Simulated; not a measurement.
## CaBe2AsP (built on the sites of a database entry of CaBe2P2): vibrational entropy S against temperature, fitted and tested on a withheld row

System: CaBe2AsP (built on the sites of a database entry of CaBe2P2), 1 Ca, 2 Be, 1 P and 1 As in the cell, space group P3m1. Cell as run: a = 3.808, b = 3.808, c = 6.695 Å, angles 90.0, 90.0, 120.0°, 5 atoms. From the study “Lattice dynamics of CaBe2AsP (built on the sites of a database entry of CaBe2P2)”.

Method: DFT r2SCAN, scalar-relativistic, plane waves, PAW. Settings shared by all rows: cutoff 500 eV, 10×10×4 k-mesh, 2×2×2 q-mesh, fixed occupations. The program's warnings: phonon interpolation lacks quadrupole term. Without the field, the optical modes at Γ span 120 to 506 cm⁻¹. With the macroscopic field of the longitudinal modes the top of the zone-centre spectrum lies at 540 cm⁻¹, against 506 cm⁻¹ without it. The q mesh stands for a supercell only 7.6 Å across, so branches between the solved wavevectors are rough. The starting cell was built on a prototype and not taken from a measurement, so the phase need not exist. These are harmonic frequencies at zero temperature: anharmonic shifts, linewidths and thermal expansion are left out.

Harmonic thermodynamic functions per atom, from the density of states. Interpolated from a 2×2×2 q mesh, rough between the solved points.

Results; the value marked ? is withheld:

| temperature (K) | vibrational entropy S (J/mol-atom/K) |
| --- | --- |
| 0 | 0.00 |
| 50 | 0.95 |
| 100 | 4.80 |
| 200 | 13.92 |
| 300 | 21.69 |
| 400 | 27.93 |
| 500 | 33.04 |
| 600 | ? |
| 700 | 41.02 |
| 800 | 44.24 |
| 900 | 47.11 |
| 1000 | 49.69 |

Choose a law, fit it, and give the withheld vibrational entropy S (temperature = 600 K).

**Law.** At high temperature the harmonic entropy is S = 3R [ln(T/θ₀) + 1] + b/T², with kθ₀ the geometric mean of ħω, so S − 3R ln T is a straight line in 1/T² (3R = 24.943 J/(mol K), T in K). Only rows from 300 K up are used. In symbols, S − 3R ln T = c0 + c1 (10⁴/T²), with vibrational entropy S in J/mol-atom/K.

**Fit.** Least squares on 7 rows: the means are 0.0388556 for 10⁴/T² and -122.019 for S − 3R ln T; the sums about the means are Sxx = 0.00819644 and Sxy = 0.165246. So c1 = Sxy/Sxx = 20.1607 and c0 = -122.019 − c1 × 0.0388556 = -122.802.

| temperature (K) | 10⁴/T² | S − 3R ln T | computed | fit | computed − fit |
| --- | --- | --- | --- | --- | --- |
| 300 | 0.11111 | -120.5817 | 21.69 | 21.710 | -0.020 |
| 400 | 0.0625 | -121.5175 | 27.93 | 27.906 | 0.024 |
| 500 | 0.04 | -121.9735 | 33.04 | 33.018 | 0.022 |
| 700 | 0.020408 | -122.3862 | 41.02 | 41.016 | 0.004 |
| 800 | 0.015625 | -122.4969 | 44.24 | 44.250 | -0.010 |
| 900 | 0.012346 | -122.5649 | 47.11 | 47.122 | -0.012 |
| 1000 | 0.01 | -122.6129 | 49.69 | 49.703 | -0.013 |

The intercept is 3R (1 − ln θ₀), so θ₀ = exp(1 − c0/3R) = 374 K, or 260 cm⁻¹.

**Prediction.** At temperature = 600 K, 10⁴/T² = 0.027778, the fit gives S − 3R ln T = -122.2420, so the law predicts 37.319 J/mol-atom/K. The computed value is 37.33 J/mol-atom/K, 0.011 above the prediction (under 0.1 % of it). The row lies between fitted rows, so this is an interpolation.

Run time: 17 min on 8 threads of Arm Neoverse V1, shared host (DFPT phonons, r2SCAN, CaBe2AsP, 5 atoms, k-mesh 10×10×4, cutoff 500 eV, q-mesh 2×2×2).

[Hosts, paths, dates, database ids (printed as entryN), source tags and the programs' standing remarks are cut or masked in the printed files.]
